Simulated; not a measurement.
# NbSi2P4 bilayer, AB: dipole of the cell against applied field, fitted and tested on a withheld row

System: NbSi2P4 bilayer, AB, 8 P, 4 Si and 2 Nb in the cell. Cell as run: a = 3.480, b = 3.480, c = 39.804 Å, angles 90.0, 90.0, 120.0°, 14 atoms. From the study “NbSi2P4 bilayer (AB) in a perpendicular field”.

Method: plane-wave DFT, PBE-D3(BJ), built-in PAW; response to a field along the normal, atoms held. The program's warnings: xc potential rough in thin density. There is no gap over 0.03 eV, with or without the field. The first relaxation ran with spin and lost its moment, and the later runs have none; other magnetic states were not tried. Spin-orbit coupling is left out. The outer anions sit over the metal atoms, one of several polytypes of such layers and not the lowest for every compound.

Computed values, one withheld:

| applied field (V/Å) | dipole of the cell (e·Å) |
| --- | --- |
| -0.05 | -0.0691 |
| 0 | -0.0002 |
| 0.05 | 0.0686 |
| 0.1 | 0.1375 |
| 0.2 | 0.2753 |
| 0.3 | ? |

Fit the rows given and predict the dipole of the cell at applied field = 0.3 V/Å.

**Law.** In a weak field the induced dipole is proportional to the field, so the points should lie on a straight line whose intercept is the permanent dipole. In symbols, p = c0 + c1 F, with dipole of the cell in e·Å.

**Fit.** Least squares on 5 rows: the means are 0.06 for F and 0.08242 for the value; the sums about the means are Sxx = 0.037 and Sxy = 0.050969. So c1 = Sxy/Sxx = 1.37754 and c0 = 0.08242 − c1 × 0.06 = -2.3243e-4.

| applied field (V/Å) | computed | fit | computed − fit |
| --- | --- | --- | --- |
| -0.05 | -0.0691 | -0.06911 | 0.00001 |
| 0 | -0.0002 | -0.00023 | 0.00003 |
| 0.05 | 0.0686 | 0.06864 | -0.00004 |
| 0.1 | 0.1375 | 0.13752 | -0.00002 |
| 0.2 | 0.2753 | 0.27528 | 0.00002 |

The slope, 1.38 e Å²/V, is the response of the cell; times 14.40 eV Å it is a polarisability volume α of 19.8 Å³. Over the cell's area of 10.49 Å², 4πα/A = 23.8 Å, which in a slab model is d (1 − 1/ε).

**Prediction.** At applied field = 0.3 V/Å the law predicts 0.41303 e·Å. The computed value is 0.4131 e·Å, within one unit of its last digit of the prediction. The row lies beyond the fitted rows, so this is an extrapolation. The miss is of the size of the rounding of the printed values.

Wall times in the study that this comes from, which may hold more runs than are used here (PBE-D3(BJ), NbSi2P4, 14 atoms, k-mesh 18×18×1, cutoff 420 eV), all on 4 threads of Arm Neoverse V1, shared host:

| run | runs | wall time |
| --- | --- | --- |
| SCF, bands and DOS | 2 | 93 to 98 s each |
| SCF and bands | 4 | 61 to 65 s each |

[Hosts, paths, dates, database ids (printed as entryN), source tags and the programs' standing remarks are cut or masked in the printed files.]

[Maps of the electrostatic potential energy from the program leave out the sawtooth potential of an applied field or a dipole correction, so their vacuum need not be flat; planar profiles and work functions include it.]
